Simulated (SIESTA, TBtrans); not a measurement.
# Green-function transport: 13 atomic layers of ZnSe(001), Se-terminated, between Pd(100) leads (relaxed at zero bias, lead layers held), part 2 of 2

Which level of theory is enough for the transmission of 13 atomic layers of ZnSe(001), Se-terminated, between Pd(100) leads (relaxed at zero bias, lead layers held)? The current runs along the third cell vector; the first and last atoms are layers of the leads.

SIESTA 5.4.2 and TBtrans 5.4.2; PBE, numerical atomic orbitals (DZP), PseudoDojo norm-conserving files converted to PSML; other levels are named step by step (the session's first sound run).

So far, conductance (G₀): step 5 (T(E) at 0 V, case PBE, DZP, periodic) 0.00216. Also open channels of the lead: step 5 3.16.

In doubt: a PseudoDojo file used here is known to give poor structures and forces (steps 6, 7), which bears on pressures, cells, forces and phonons.

## 6. Self-consistent junction, 0 V, case basis SZP

This step: PBE, numerical atomic orbitals (SZP), PseudoDojo norm-conserving files converted to PSML; periodic run of the junction (SIESTA 5.4.2).

Changed here: basis SZP. A smaller basis is cheaper as a rule and a larger one more complete; the conductance shows what that is worth. The electrode was run again at this level first.

DEV.fdf

```
SystemLabel DEV
NumberOfAtoms 39
NumberOfSpecies 3
%block ChemicalSpeciesLabel
  1 46 Pd
  2 34 Se
  3 30 Zn
%endblock ChemicalSpeciesLabel
LatticeConstant 1.0 Ang
%block LatticeVectors
  3.940000 0.000000 0.000000
  0.000000 3.940000 0.000000
  0.000000 0.000000 44.918038
%endblock LatticeVectors
AtomicCoordinatesFormat Ang
%block AtomicCoordinatesAndAtomicSpecies
  0.000000 0.000000 0.985000 1
  1.970000 1.970000 0.985000 1
  1.970000 0.000000 2.955000 1
  0.000000 1.970000 2.955000 1
  0.000000 0.000000 4.925000 1
  1.970000 1.970000 4.925000 1
  1.970000 0.000000 6.895000 1
  0.000000 1.970000 6.895000 1
  -0.000000 0.000000 8.886519 1
  1.970000 1.970000 8.824950 1
  1.970000 0.000000 10.752257 1
  0.000000 1.970000 10.915429 1
  -0.000000 -0.000000 12.601338 2
  1.970000 -0.000000 14.120191 3
  1.970000 1.970000 15.592176 2
  -0.000000 1.970000 17.062376 3
  -0.000000 0.000000 18.531033 2
  1.970000 -0.000000 20.002715 3
  1.970000 1.970000 21.474487 2
  0.000000 1.970000 22.946836 3
  0.000000 0.000000 24.416756 2
  1.970000 -0.000000 25.886268 3
  1.970000 1.970000 27.356105 2
  -0.000000 1.970000 28.827256 3
  0.000000 -0.000000 30.345772 2
  1.970000 -0.000000 32.032922 1
  0.000000 1.970000 32.195692 1
  0.000000 0.000000 34.060586 1
  1.970000 1.970000 34.123034 1
  1.970000 -0.000000 36.056996 1
  -0.000000 1.970000 36.050373 1
  0.000000 0.000000 38.023038 1
  1.970000 1.970000 38.023038 1
  1.970000 0.000000 39.993038 1
  0.000000 1.970000 39.993038 1
  0.000000 0.000000 41.963038 1
  1.970000 1.970000 41.963038 1
  1.970000 0.000000 43.933038 1
  0.000000 1.970000 43.933038 1
%endblock AtomicCoordinatesAndAtomicSpecies
XC.Functional GGA
XC.Authors PBE
PAO.BasisSize SZP
PAO.EnergyShift 0.01 Ry
PAO.SplitNorm 0.15
Mesh.Cutoff 300 Ry
ElectronicTemperature 300 K
Spin non-polarized
MaxSCFIterations 200
SCF.MustConverge true
SCF.DM.Tolerance 0.0001
SCF.H.Tolerance 0.001 eV
SCF.Mixer.Method Pulay
SCF.Mixer.Weight 0.05
SCF.Mixer.History 10
WriteMullikenPop 1
%block kgrid.MonkhorstPack
  8 0 0 0.0
  0 8 0 0.0
  0 0 2 0.0
%endblock kgrid.MonkhorstPack
%block TS.Elecs
  Left
  Right
%endblock TS.Elecs
%block TS.Elec.Left
  HS ELEC.TSHS
  DM-init bulk
  chemical-potential Left
  semi-inf-direction -A3
  electrode-position 1
  bulk true
  Eta 0.0001 eV
  Out-of-core true
  tbt.Out-of-core false
%endblock TS.Elec.Left
%block TS.Elec.Right
  HS ELEC.TSHS
  DM-init bulk
  chemical-potential Right
  semi-inf-direction +A3
  electrode-position end -1
  bulk true
  Eta 0.0001 eV
  Out-of-core true
  tbt.Out-of-core false
%endblock TS.Elec.Right
%block TS.ChemPots
  Left
  Right
%endblock TS.ChemPots
%block TS.ChemPot.Left
  mu V/2
  contour.eq
    begin
      C-Left
      T-Left
    end
%endblock TS.ChemPot.Left
%block TS.Contour.C-Left
  part circle
  from -150.0 eV + V/2 to -10 kT + V/2
  points 40
  method g-legendre
%endblock TS.Contour.C-Left
%block TS.Contour.T-Left
  part tail
  from prev to inf
  points 10
  method g-fermi
%endblock TS.Contour.T-Left
%block TS.ChemPot.Right
  mu -V/2
  contour.eq
    begin
      C-Right
      T-Right
    end
%endblock TS.ChemPot.Right
%block TS.Contour.C-Right
  part circle
  from -150.0 eV - V/2 to -10 kT - V/2
  points 40
  method g-legendre
%endblock TS.Contour.C-Right
%block TS.Contour.T-Right
  part tail
  from prev to inf
  points 10
  method g-fermi
%endblock TS.Contour.T-Right
TS.Elecs.Neglect.Principal true
TS.Contours.Eq.Pole 2.5 eV
%block TS.Contours.nEq
  neq
%endblock TS.Contours.nEq
%block TS.Contour.nEq.neq
  part line
  from -|V|/2 - 5 kT to |V|/2 + 5 kT
  delta 0.02 eV
  method mid-rule
%endblock TS.Contour.nEq.neq
Diag.ParallelOverK true
SaveElectrostaticPotential true
DM.UseSaveDM true
SolutionMethod diagon
TS.HS.Save true
```

Command:

```sh
> OMP_NUM_THREADS=1 mpirun -n 4 siesta DEV.fdf > szp.scf0.out
```

It took 13 min on 4 MPI ranks of Arm Neoverse V1, shared host; peak memory 1.4 GiB.

Numbers from this step:

```yaml
free_energy: -153025.4363 eV
fermi_energy: -4.189 eV
orbitals: 514
lead_step: -0.003117 eV
```

Counted from each run's Fermi level, the end layer's on-site energies lie 0.0031 eV from those of the bulk electrode, a small step on average. The largest force on an atom between the electrode layers is 0.31 eV/Å.

## 7. T(E) at 0 V, case basis SZP

This step: PBE, numerical atomic orbitals (SZP), PseudoDojo norm-conserving files converted to PSML; Hamiltonian of the periodic cell between leads' self-energies (TBtrans 5.4.2).

TBT.fdf

```
TS.Voltage 0 eV
TBT.HS DEV.TSHS
%block TBT.k
  14 0 0 0.0
  0 14 0 0.0
  0 0 1 0.0
%endblock TBT.k
%block TBT.Contour.line
  from -1.02 eV to 1.02 eV
  delta 0.04 eV
  method mid-rule
%endblock TBT.Contour.line
TBT.T.Bulk true
TBT.DOS.Gf true
TBT.T.Eig 0
TBT.Elecs.Eta 0.0001 eV
%include DEV.fdf
```

Command:

```sh
> OMP_NUM_THREADS=1 mpirun -n 4 tbtrans TBT.fdf > szp.tbt0.out
```

It took 2.7 min on 4 MPI ranks; peak memory 0.21 GiB.

This step gave:

```
transmission at the Fermi level : 1.16e-4
open channels of the lead       : 3.078
conductance                     : 1.35e-4 G₀
conductance per area            : 6.76e10 S/m²
```

One spin. Table of transmission by energy, zero at the Fermi level:

| energy (eV) | transmission |
| --- | --- |
| -1.000 | 3.3e-4 |
| -0.960 | 2.8e-4 |
| -0.880 | 2.4e-4 |
| -0.840 | 2.1e-4 |
| -0.800 | 1.9e-4 |
| -0.720 | 1.8e-4 |
| -0.680 | 1.6e-4 |
| -0.640 | 1.6e-4 |
| -0.560 | 1.5e-4 |
| -0.520 | 1.5e-4 |
| -0.440 | 1.3e-4 |
| -0.400 | 1.4e-4 |
| -0.360 | 1.3e-4 |
| -0.280 | 1.5e-4 |
| -0.240 | 1.6e-4 |
| -0.200 | 1.2e-4 |
| -0.120 | 1.2e-4 |
| -0.080 | 1.4e-4 |
| -0.040 | 1.8e-4 |
| 0.000 | 1.2e-4 |
| 0.040 | 1.2e-4 |
| 0.080 | 1.0e-4 |
| 0.120 | 3.9e-4 |
| 0.200 | 7.5e-5 |
| 0.240 | 8.1e-5 |
| 0.280 | 9.0e-5 |
| 0.360 | 6.6e-5 |
| 0.400 | 7.4e-5 |
| 0.440 | 1.4e-4 |
| 0.520 | 7.7e-5 |
| 0.560 | 7.8e-5 |
| 0.640 | 8.4e-5 |
| 0.680 | 8.9e-5 |
| 0.720 | 9.4e-5 |
| 0.800 | 1.1e-4 |
| 0.840 | 1.2e-4 |
| 0.880 | 1.2e-4 |
| 0.960 | 1.5e-4 |
| 1.000 | 1.6e-4 |

The conductance is 1.4e-4 G0, 0.063 times that of the case PBE, DZP, periodic. That is a thermal mean; T at the Fermi level itself gives 1.2e-4 G0, and T(E) is not smooth near it. Per area that is a resistance of 14.8 Ω µm².

## 8. The ladder of levels

This step: transmission of one junction over levels of basis, functional and code, with cost (SIESTA post-processed).

The levels are set side by side. They share one geometry, unless a row names other leads, so they differ by the settings that each row names.

Times from shared hosts. Ladder, by row:

| level | program | T at E_F, sum over listed spins | conductance (G0) | r.m.s. of T(E) from the first row | core-minutes, all zero-bias steps |
| --- | --- | --- | --- | --- | --- |
| PBE, DZP, periodic | TBtrans | 0.002 | 0.002162 | 0 | 147.5 |
| basis SZP | TBtrans | 1.16e-4 | 1.35e-4 | 0.006965 | 62.15 |

1e-10 stands for smaller values and for energies where a level's lead has no channel. Table of transmission by energy, zero at the Fermi level:

| energy (eV) | PBE, DZP, periodic | basis SZP |
| --- | --- | --- |
| -1.000 | 9.3e-4 | 3.3e-4 |
| -0.920 | 8.5e-4 | 2.5e-4 |
| -0.880 | 8.2e-4 | 2.4e-4 |
| -0.800 | 7.6e-4 | 1.9e-4 |
| -0.720 | 7.7e-4 | 1.8e-4 |
| -0.640 | 7.9e-4 | 1.6e-4 |
| -0.600 | 7.9e-4 | 1.6e-4 |
| -0.520 | 8.1e-4 | 1.5e-4 |
| -0.440 | 8.6e-4 | 1.3e-4 |
| -0.360 | 0.00101 | 1.3e-4 |
| -0.320 | 0.00108 | 1.3e-4 |
| -0.240 | 0.00132 | 1.6e-4 |
| -0.160 | 0.00148 | 1.3e-4 |
| -0.120 | 0.00186 | 1.2e-4 |
| -0.040 | 0.00194 | 1.8e-4 |
| 0.000 | 0.00200 | 1.2e-4 |
| 0.040 | 0.00198 | 1.2e-4 |
| 0.080 | 0.00483 | 1.0e-4 |
| 0.120 | 0.00236 | 3.9e-4 |
| 0.160 | 0.00225 | 9.1e-5 |
| 0.240 | 0.00316 | 8.1e-5 |
| 0.320 | 0.00129 | 9.5e-5 |
| 0.360 | 0.00153 | 6.6e-5 |
| 0.440 | 0.00239 | 1.4e-4 |
| 0.520 | 0.00347 | 7.7e-5 |
| 0.600 | 0.00526 | 8.0e-5 |
| 0.640 | 0.00628 | 8.4e-5 |
| 0.720 | 0.00821 | 9.4e-5 |
| 0.800 | 0.0106 | 1.1e-4 |
| 0.880 | 0.0157 | 1.2e-4 |
| 0.920 | 0.0196 | 1.4e-4 |
| 1.000 | 0.0257 | 1.6e-4 |

## 9. Outcome

| Quantity | Value |
| --- | --- |
| conductance, PBE, DZP, periodic | 0.00216 G₀ |
| conductance, basis SZP | 1.4e-4 G₀ |
| largest force component left on a free atom in the relaxation shown, at its settings | 0.0756 eV/Å |

**Reading.** The conductance is 0.00216 G0 by PBE, DZP, periodic and spans 1.4e-4 (basis SZP) to 0.00216 G0 (PBE, DZP, periodic) over the 2 levels of the ladder counted here; side tests aren't counted. So the choice decides the result. In the case PBE, DZP, periodic the junction passes 0.068 % of what the lead's channels allow, which is tunnelling. Among rungs that give a conductance the cost spans 62 to 148 core-minutes on shared hosts, where costs within about 30 % count as alike and the number of cycles enters too; no other level comes within 10 % of the conductance by PBE, DZP, periodic. In the case PBE, DZP, periodic T(E) doesn't run one way near the Fermi level; it lies from 0.0019 to 0.0048 within 0.08 eV. The transverse mesh and the energy step were not refined, so the conductance is not shown to be converged. The barrier is strained to the lead's lattice, with one termination and registry; semilocal functionals give it too small a gap. Of the session's 8 records, 1 is not shown: repeated electrode runs and relaxations, cycles of the same form as earlier ones, some side tests of settings, or summaries that rest on unsound runs.

[Logs are printed without paths, hosts, clocks, repeated set-up lines and the standing remarks that a program may print on its own settings, such as how far it seeks lower states.]

[Hosts, paths, dates, database ids (printed as entryN), source tags and the programs' standing remarks are cut or masked in the printed files.]
